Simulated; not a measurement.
# armchair VS2 nanoribbon (N = 6, bare edges): bands by functional and under strain, part 3 of 4

Aim: is the armchair VS2 nanoribbon (N = 6, bare edges) a metal or a semiconductor?

DFT PBE, plane waves, PAW; relaxation of a wire's period (the session's first sound run).

So far. Step 5 (Levels at the same atoms, k-mesh 1×1×12): Bands cross the Fermi level, as under PBE at the relaxed period, with an absolute moment of 2.59 μB a cell. Step 6 (Levels at the same atoms, k-mesh 1×1×12 (run 2)): Bands cross the Fermi level, as under PBE at the relaxed period.

## 7. At a strained period, period over the relaxed period 1.06, k-mesh 1×1×11

This step: DFT PBE, plane waves, PAW; relaxation at a fixed period.

The period is set to 1.06 times the relaxed one and the atoms relax within it: strain changes bond lengths and angles, which shifts the bands against each other. Against the first PBE run of this kind, the mesh along the wire has 11 points against 15.

The cell differs from the one that the last finished run ended in (c 5.444 → 5.770 Å).

The input, input.yaml:

```yaml
crystal:
  lattice:
    - [14.925, 0.0, 0.0]
    - [0.0, 9.98, 0.0]
    - [0.0, 0.0, 5.7701406383]
  atoms:
    - { symbol: V, position: [0.264948182, 0.5, 0.007607773], spin: 0.2 }
    - { symbol: V, position: [0.445835415, 0.5, 0.010234763], spin: -0.22 }
    - { symbol: V, position: [0.655734724, 0.5, 0.99235669], spin: 0.05 }
    - { symbol: S, position: [0.228440226, 0.634371416, 0.330109514], spin: -0.31 }
    - { symbol: S, position: [0.228440226, 0.365628584, 0.330109514], spin: -0.31 }
    - { symbol: S, position: [0.448113041, 0.650606877, 0.339106037] }
    - { symbol: S, position: [0.448113041, 0.349393123, 0.339106037] }
    - { symbol: S, position: [0.656670585, 0.660531641, 0.325684835] }
    - { symbol: S, position: [0.656670585, 0.339468359, 0.325684835] }
    - { symbol: V, position: [0.344265276, 0.5, 0.49235669], spin: 0.05 }
    - { symbol: V, position: [0.554164585, 0.5, 0.510234763], spin: -0.22 }
    - { symbol: V, position: [0.735051818, 0.5, 0.507607773], spin: 0.2 }
    - { symbol: S, position: [0.343329415, 0.660531641, 0.825684835] }
    - { symbol: S, position: [0.343329415, 0.339468359, 0.825684835] }
    - { symbol: S, position: [0.551886959, 0.650606877, 0.839106037] }
    - { symbol: S, position: [0.551886959, 0.349393123, 0.839106037] }
    - { symbol: S, position: [0.771559774, 0.634371416, 0.830109514], spin: -0.31 }
    - { symbol: S, position: [0.771559774, 0.365628584, 0.830109514], spin: -0.31 }
magnetization:
  spin_polarized: true
kpoints:
  mp_grid: { grid: [1, 1, 11] }
  band_path: { path: ["Γ", Z], npoints: 50 }
scf:
  occupations: { method: fermi_dirac, width: 0.05 }
hamiltonian:
  xc: pbe
relax:
  max_steps: 40
  f_tol: 0.02
output:
  stress: true
```

Command:

```
> dft run input.yaml --threads 4 --pin off --max-ram 16384MiB --backend cpu --events-out ev --progress --plain --runs-dir out
```

Numbers of over 12 decimals in the logs are rounded to 6 here.

What it wrote:

```text
Warning: output.stress: scf.convergence.dr2_threshold = 1e-7 eV (the SCF's general default) is looser than the 1.8e-9 eV advised for a printed stress (1e-10 eV for each atom of the cell: 18). What an SCF threshold leaves in a stress goes as its square root, and in the free energy as the threshold itself, and one threshold admits the most on a small cell: [figures from the program's tests cut] Every solve of this run  [...]
[...]
Crystal: 18 atoms, lattice volume = 859.471 Å³
Basis set: ecut = 420 eV, 16823 PW (Γ), exchange–correlation on 200×144×80 points (8 copies of the dense FFT grid, shifted against one another)
Bands: 95, of which v1, the nominal top of the filled ones, is band 75 counted from 1 (74 counted from 0)
Symmetry: 4 space group operations
[...]
k-points: 6 of 11 (time reversal used)
[...]
Starting moments: Σ|m| = 2.18 μB on 10 of 18 sites
[...]
SCF iter   1: F=—  HF=-28314.814516 eV  |F-HF|=—  |Δ(HF+E_count)|=         —  Δρ=1.97e-2 (↑1.97e-2 ↓1.91e-2)  dr2=2.28e1  dr2_m=8.34e-2  M=-1.259 μB ∫|m|=2.249 μB  β_m=0.30  ethr=3.10e-3  ⟨swp⟩=7.0  Hψ=4761  notcnv=0
[...]
SCF iter  16: F=-28309.364236 eV  HF=-28309.364236 eV  |F-HF|=1.16e-7  |Δ(HF+E_count)|=   4.56e-7  Δρ=2.82e-6 (↑2.82e-6 ↓2.47e-6)  dr2=1.53e-7  dr2_m=3.68e-8  M=-1.941 μB ∫|m|=4.606 μB  ethr=1.50e-10  ⟨swp⟩=1.0  Hψ=3785  notcnv=0
SCF 1 converged in 16 iterations: F = -28309.364236 eV  dr2 = 1.53e-7
[...]
relax step   1: F+E_penalty+E_count = -28309.36423637 eV  Δ(F+E_penalty+E_count) = +0.000e0 eV  max|allowed force component| = 6.053e-1 eV/Å  Δτ_max = 0.0000 Å  (16 SCF iters, dr2 threshold 1.00e-5 eV, accepted)
[...]
SCF iter  10: F=-28309.551219 eV  HF=-28309.551228 eV  |F-HF|=9.36e-6  |Δ(HF+E_count)|=   3.41e-7  Δρ=1.37e-5 (↑1.37e-5 ↓1.23e-5)  dr2=1.00e-5  dr2_m=2.76e-7  M=-1.954 μB ∫|m|=3.794 μB  ethr=1.21e-8  ⟨swp⟩=2.2  Hψ=3611  notcnv=0
SCF 2 converged in 10 iterations: F = -28309.551219 eV  dr2 = 1.00e-5
relax step   2: F+E_penalty+E_count = -28309.55121857 eV  Δ(F+E_penalty+E_count) = -1.870e-1 eV  max|allowed force component| = 2.572e-1 eV/Å  Δτ_max = 0.1077 Å  (10 SCF iters, dr2 threshold 2.29e-5 eV, accepted)
SCF iter   1: F=—  HF=-28309.565990 eV  |F-HF|=—  |Δ(HF+E_count)|=         —  Δρ=8.33e-4 (↑8.33e-4 ↓7.45e-4)  dr2=9.16e-3  dr2_m=8.51e-4  M=-1.959 μB ∫|m|=3.728 μB  β_m=0.65  ethr=8.52e-5  ⟨swp⟩=2.8  Hψ=2248  notcnv=0  defer=55
[...]
SCF iter  10: F=-28309.568406 eV  HF=-28309.568407 eV  |F-HF|=9.78e-7  |Δ(HF+E_count)|=   7.14e-8  Δρ=4.93e-6 (↑4.93e-6 ↓4.49e-6)  dr2=1.10e-6  dr2_m=4.87e-8  M=-1.959 μB ∫|m|=3.623 μB  ethr=1.34e-9  ⟨swp⟩=2.0  Hψ=3975  notcnv=0
SCF 3 converged in 10 iterations: F = -28309.568406 eV  dr2 = 1.10e-6
relax step   3: F+E_penalty+E_count = -28309.56840576 eV  Δ(F+E_penalty+E_count) = -1.719e-2 eV  max|allowed force component| = 1.191e-1 eV/Å  Δτ_max = 0.0276 Å  (10 SCF iters, dr2 threshold 4.13e-6 eV, accepted)
[...]
relax step   4: F+E_penalty+E_count = -28309.57091631 eV  Δ(F+E_penalty+E_count) = -2.511e-3 eV  max|allowed force component| = 2.096e-1 eV/Å  Δτ_max = 0.0472 Å  (10 SCF iters, dr2 threshold 2.56e-6 eV, accepted)
[...]
relax step   5: F+E_penalty+E_count = -28309.57787774 eV  Δ(F+E_penalty+E_count) = -6.961e-3 eV  max|allowed force component| = 1.975e-2 eV/Å  Δτ_max = 0.0139 Å  (9 SCF iters, dr2 threshold 9.42e-6 eV, accepted)
[...]
relax step   6: F+E_penalty+E_count = -28309.57787917 eV  Δ(F+E_penalty+E_count) = -1.434e-6 eV  max|allowed force component| = 2.003e-2 eV/Å  Δτ_max = 0.0000 Å  (5 SCF iters, accepted)
SCF iter   1: F=—  HF=-28309.578336 eV  |F-HF|=—  |Δ(HF+E_count)|=         —  Δρ=1.70e-4 (↑1.70e-4 ↓1.63e-4)  dr2=3.55e-4  dr2_m=5.43e-5  M=-1.963 μB ∫|m|=3.219 μB  β_m=0.65  ethr=3.88e-6  ⟨swp⟩=2.0  Hψ=2179  notcnv=0  defer=53
[...]
SCF iter  11: F=-28309.578174 eV  HF=-28309.578174 eV  |F-HF|=1.87e-8  |Δ(HF+E_count)|=   1.06e-9  Δρ=6.50e-7 (↑6.50e-7 ↓5.16e-7)  dr2=2.13e-8  dr2_m=4.42e-10  M=-1.965 μB ∫|m|=3.120 μB  ethr=4.59e-11  ⟨swp⟩=2.0  Hψ=3814  notcnv=0
SCF 7 converged in 11 iterations: F = -28309.578174 eV  dr2 = 2.13e-8
relax step   7: F+E_penalty+E_count = -28309.57817383 eV  Δ(F+E_penalty+E_count) = -2.947e-4 eV  max|allowed force component| = 8.631e-3 eV/Å  Δτ_max = 0.0043 Å  (11 SCF iters, accepted)
[...]
the search or the solves at the SCF's close seem to have found levels that the self-consistency loop had missed (the run counts 1). By its estimate they hold under 1e-12 electrons; where the run keeps them, the occupations were computed again with them
[...]
SCF converged after 11 iterations
Magnetization: -1.9651 μB (74.0175 up, 75.9825 down)
Absolute magnetization: 3.1265 μB (∫|ρ↑−ρ↓|, with the PAW one-centre terms)
[...]
Per-site moments (μB) at R_I (Å): [(0.143856, 0.913716), (-0.160340, 0.976462), (0.052477, 0.956361), (-0.304007, 0.949114), (-0.304007, 0.949114), (-0.00439141, 0.956361), (-0.00439141, 0.956361), (-0.011381, 0.913716), (-0.011381, 0.913716), (0.052477, 0.956361), (-0.160340, 0.976462), (0.143856, 0.913716), (-0.011381, 0.913716), (-0.011381, 0.913716), (-0.00439141, 0.956361), (-0.00439141, 0.956361), (-0.304007, 0.949114), (-0.304007, 0.949114)]
Free energy (F): -28309.578174 eV
[...]
Internal energy: -28309.532909 eV  (E = F + TS)
E sigma→0 (E₀):  -28309.555541 eV
Entropy (-TS):   -0.045265 eV (-2.515 meV/atom)
Fermi energy:    -0.056997 eV
[...]
--- Forces (eV/Å), atoms counted from 1 ---
  atom   1  V      0.00800233     0.00000000    -0.00296212
  atom   2  V     -0.00863099     0.00000000     0.00244057
  atom   3  V     -0.00835319     0.00000000    -0.00791710
  atom   4  S     -0.00073289    -0.00344026    -0.00179143
  atom   5  S     -0.00073289     0.00344026    -0.00179143
  atom   6  S     -0.00342800     0.00104323     0.00235955
  atom   7  S     -0.00342800    -0.00104323     0.00235955
  atom   8  S      0.00645104    -0.00615518     0.00363454
  atom   9  S      0.00645104     0.00615518     0.00363454
  atom  10  V      0.00835319     0.00000000    -0.00791710
  atom  11  V      0.00863099     0.00000000     0.00244057
  atom  12  V     -0.00800233     0.00000000    -0.00296212
  atom  13  S     -0.00645104    -0.00615518     0.00363454
  atom  14  S     -0.00645104     0.00615518     0.00363454
  atom  15  S      0.00342800     0.00104323     0.00235955
  atom  16  S      0.00342800    -0.00104323     0.00235955
  atom  17  S      0.00073289    -0.00344026    -0.00179143
  atom  18  S      0.00073289     0.00344026    -0.00179143
  max |Σ_I F_I| component: 6.66e-5 eV/Å
--- Stress (GPa, compression-positive) ---
       -0.001203       0.000000       0.000000
        0.000000       0.049838       0.000000
        0.000000       0.000000      -2.191106
  P = ⅓ Tr σ = -0.7142 GPa (-7.142 kbar)
--- Band table (eV; the first three rows and the last of 12) ---
  k-point 0 ↑: bands = [... 71 lower, -0.7577, -0.5973, -0.0889, 0.1931, 0.2366, 0.2942, 0.2968, 0.4345, ... 16 higher]
  k-point 1 ↑: bands = [... 71 lower, -0.7599, -0.5911, -0.1099, 0.2186, 0.2620, 0.2710, 0.2864, 0.4609, ... 16 higher]
  k-point 2 ↑: bands = [... 71 lower, -0.7697, -0.5715, -0.1643, 0.2076, 0.2609, 0.2830, 0.3290, 0.5174, ... 16 higher]
  k-point 5 ↓: bands = [... 71 lower, -0.8469, -0.4880, -0.4704, -0.2947, -0.2696, 0.0765, 0.1126, 0.5336, ... 16 higher]
--- Relaxed structure (7 steps of the walk, 7 accepted, 0 SCFs on fresh bases) ---
  F+E_penalty+E_count = -28309.57817383 eV   max|allowed force component| = 8.631e-3 eV/Å
  atoms:
    - { symbol: V, position: [0.273793, 0.500000, 0.014216] }
    - { symbol: V, position: [0.445736, 0.500000, 0.014283] }
    - { symbol: V, position: [0.653071, 0.500000, 0.996812] }
    - { symbol: S, position: [0.236114, 0.632741, 0.325341] }
    - { symbol: S, position: [0.236114, 0.367259, 0.325341] }
    - { symbol: S, position: [0.450202, 0.648167, 0.340562] }
    - { symbol: S, position: [0.450202, 0.351833, 0.340562] }
    - { symbol: S, position: [0.656846, 0.661492, 0.321441] }
    - { symbol: S, position: [0.656846, 0.338508, 0.321441] }
    - { symbol: V, position: [0.346929, 0.500000, 0.496812] }
    - { symbol: V, position: [0.554264, 0.500000, 0.514283] }
    - { symbol: V, position: [0.726207, 0.500000, 0.514216] }
    - { symbol: S, position: [0.343154, 0.661492, 0.821441] }
    - { symbol: S, position: [0.343154, 0.338508, 0.821441] }
    - { symbol: S, position: [0.549798, 0.648167, 0.840562] }
    - { symbol: S, position: [0.549798, 0.351833, 0.840562] }
    - { symbol: S, position: [0.763886, 0.632741, 0.825341] }
    - { symbol: S, position: [0.763886, 0.367259, 0.825341] }
```

Wall time 8.6 min (4 threads of Arm Neoverse V1, shared host); peak memory 4.9 GiB.

The steps of the relaxation:

```
step  energy less that of the first step (eV)  largest force component (eV/Å)
   1                                   0.0000                          0.6053
   2                                  -0.1870                          0.2572
   3                                  -0.2042                          0.1191
   4                                  -0.2067                          0.2096
   5                                  -0.2136                          0.0197
   6                                  -0.2136                          0.0200
   7                                  -0.2139                          0.0086
```

The run keeps the 4 symmetry operations that it works with, so distortions that break them were not tested.

The atoms that moved most (Å):

```
atom      dx      dy      dz  length
  V1   0.132   0.000   0.038   0.137
 V12  -0.132   0.000   0.038   0.137
 S18  -0.115   0.016  -0.028   0.119
  S5   0.115   0.016  -0.028   0.119
 S17  -0.115  -0.016  -0.028   0.119
  S4   0.115  -0.016  -0.028   0.119
  V3  -0.040   0.000   0.026   0.047
 V10   0.040   0.000   0.026   0.047
```

Final coordinates:

```xyz
18
Lattice="14.9250 0.0000 0.0000 0.0000 9.9800 0.0000 0.0000 0.0000 5.7701" Properties=species:S:1:pos:R:3
V     4.0864    4.9900    0.0820
V     6.6526    4.9900    0.0824
V     9.7471    4.9900    5.7517
S     3.5240    6.3148    1.8773
S     3.5240    3.6652    1.8773
S     6.7193    6.4687    1.9651
S     6.7193    3.5113    1.9651
S     9.8034    6.6017    1.8548
S     9.8034    3.3783    1.8548
V     5.1779    4.9900    2.8667
V     8.2724    4.9900    2.9675
V    10.8386    4.9900    2.9671
S     5.1216    6.6017    4.7398
S     5.1216    3.3783    4.7398
S     8.2057    6.4687    4.8502
S     8.2057    3.5113    4.8502
S    11.4010    6.3148    4.7623
S    11.4010    3.6652    4.7623
```

This step gave:

| Item | Value |
| --- | --- |
| energy at zero smearing | -28309.5555 eV |
| total moment | -1.965 μB |
| absolute moment | 3.126 μB |
| band gap | 0.075 eV |

Site moment by atom:

```
atom  site moment (μB)
  V1             0.144
  V2            -0.160
  V3             0.052
  S4            -0.304
  S5            -0.304
  S6            -0.004
  S7            -0.004
  S8            -0.011
  S9            -0.011
 V10             0.052
 V11            -0.160
 V12             0.144
 S13            -0.011
 S14            -0.011
 S15            -0.004
 S16            -0.004
 S17            -0.304
 S18            -0.304
```

The gap is 0.075 eV, where PBE at the relaxed period gave a metal, with an absolute moment of 3.13 μB a cell.

## 8. At a strained period, period over the relaxed period 0.97, k-mesh 1×1×12

The period is set to 0.97 times the relaxed one and the atoms relax within it: strain changes bond lengths and angles, which shifts the bands against each other. Against the first PBE run of this kind, the mesh along the wire has 12 points against 15.

The cell differs from the one that the last finished run ended in (c 5.770 → 5.280 Å).

Edit input.yaml of step 7 so:

```diff
@@ -4,3 +4,3 @@
     - [0.0, 9.98, 0.0]
-    - [0.0, 0.0, 5.7701406383]
+    - [0.0, 0.0, 5.2802230369]
   atoms:
@@ -27,3 +27,3 @@
 kpoints:
-  mp_grid: { grid: [1, 1, 11] }
+  mp_grid: { grid: [1, 1, 12] }
   band_path: { path: ["Γ", Z], npoints: 50 }
```

What it wrote:

```text
[...]
Crystal: 18 atoms, lattice volume = 786.497 Å³
Basis set: ecut = 420 eV, 15397 PW (Γ), exchange–correlation on 200×144×72 points (8 copies of the dense FFT grid, shifted against one another)
Bands: 95, of which v1, the nominal top of the filled ones, is band 75 counted from 1 (74 counted from 0)
[...]
- { symbol: V, position: [0.738330, 0.500000, 0.504170] }
    - { symbol: S, position: [0.342885, 0.660638, 0.827341] }
    - { symbol: S, position: [0.342885, 0.339362, 0.827341] }
    - { symbol: S, position: [0.552883, 0.652034, 0.838756] }
    - { symbol: S, position: [0.552883, 0.347966, 0.838756] }
    - { symbol: S, position: [0.776110, 0.634717, 0.833254] }
    - { symbol: S, position: [0.776110, 0.365283, 0.833254] }
[key lines of the parts left out:]
SCF converged after 2 iterations
Magnetization: -2.5078 μB (73.7461 up, 76.2539 down)
Free energy (F): -28309.826763 eV
Fermi energy:    0.456861 eV
P = ⅓ Tr σ = 0.4378 GPa (4.378 kbar)
```

Run time: 7.7 min. Hardware: 4 threads; peak memory 4.5 GiB.

Relaxation path:

```
step  energy less that of the first step (eV)  largest force component (eV/Å)
   1                                   0.0000                          0.4139
   2                                  -0.0620                          0.1672
   3                                  -0.0679                          0.0543
   4                                  -0.0684                          0.0693
   5                                  -0.0689                          0.0053
   6                                  -0.0689                          0.0052
```

The run keeps the 4 symmetry operations that it works with, so distortions that break them were not tested.

The atoms that moved most (Å):

```
atom      dx      dy      dz  length
  S4  -0.068   0.003   0.017   0.070
  S5  -0.068  -0.003   0.017   0.070
 S18   0.068  -0.003   0.017   0.070
 S17   0.068   0.003   0.017   0.070
 V12   0.049   0.000  -0.018   0.052
  V1  -0.049   0.000  -0.018   0.052
 V10  -0.022   0.000  -0.019   0.029
  V3   0.022   0.000  -0.019   0.029
```

Final coordinates:

```xyz
18
Lattice="14.9250 0.0000 0.0000 0.0000 9.9800 0.0000 0.0000 0.0000 5.2802" Properties=species:S:1:pos:R:3
V     3.9054    4.9900    0.0220
V     6.6503    4.9900    0.0439
V     9.8093    4.9900    5.2212
S     3.3416    6.3345    1.7597
S     3.3416    3.6455    1.7597
S     6.6732    6.5073    1.7887
S     6.6732    3.4727    1.7887
S     9.8074    6.5932    1.7284
S     9.8074    3.3868    1.7284
V     5.1157    4.9900    2.5811
V     8.2747    4.9900    2.6840
V    11.0196    4.9900    2.6621
S     5.1176    6.5932    4.3685
S     5.1176    3.3868    4.3685
S     8.2518    6.5073    4.4288
S     8.2518    3.4727    4.4288
S    11.5834    6.3345    4.3998
S    11.5834    3.6455    4.3998
```

This step gave:

```
energy at zero smearing : -28309.7977 eV
total moment            : -2.508 μB
absolute moment         : 2.963 μB
band gap                : 0 eV
```

Bands cross the Fermi level, as under PBE at the relaxed period, with an absolute moment of 2.96 μB a cell.

[end of part 3 of 4]

[Logs are printed without paths, hosts, clocks, repeated set-up lines and the standing remarks that a program may print on its own settings, such as how far it seeks lower states.]

[Hosts, paths, dates, database ids (printed as entryN), source tags and the programs' standing remarks are cut or masked in the printed files.]
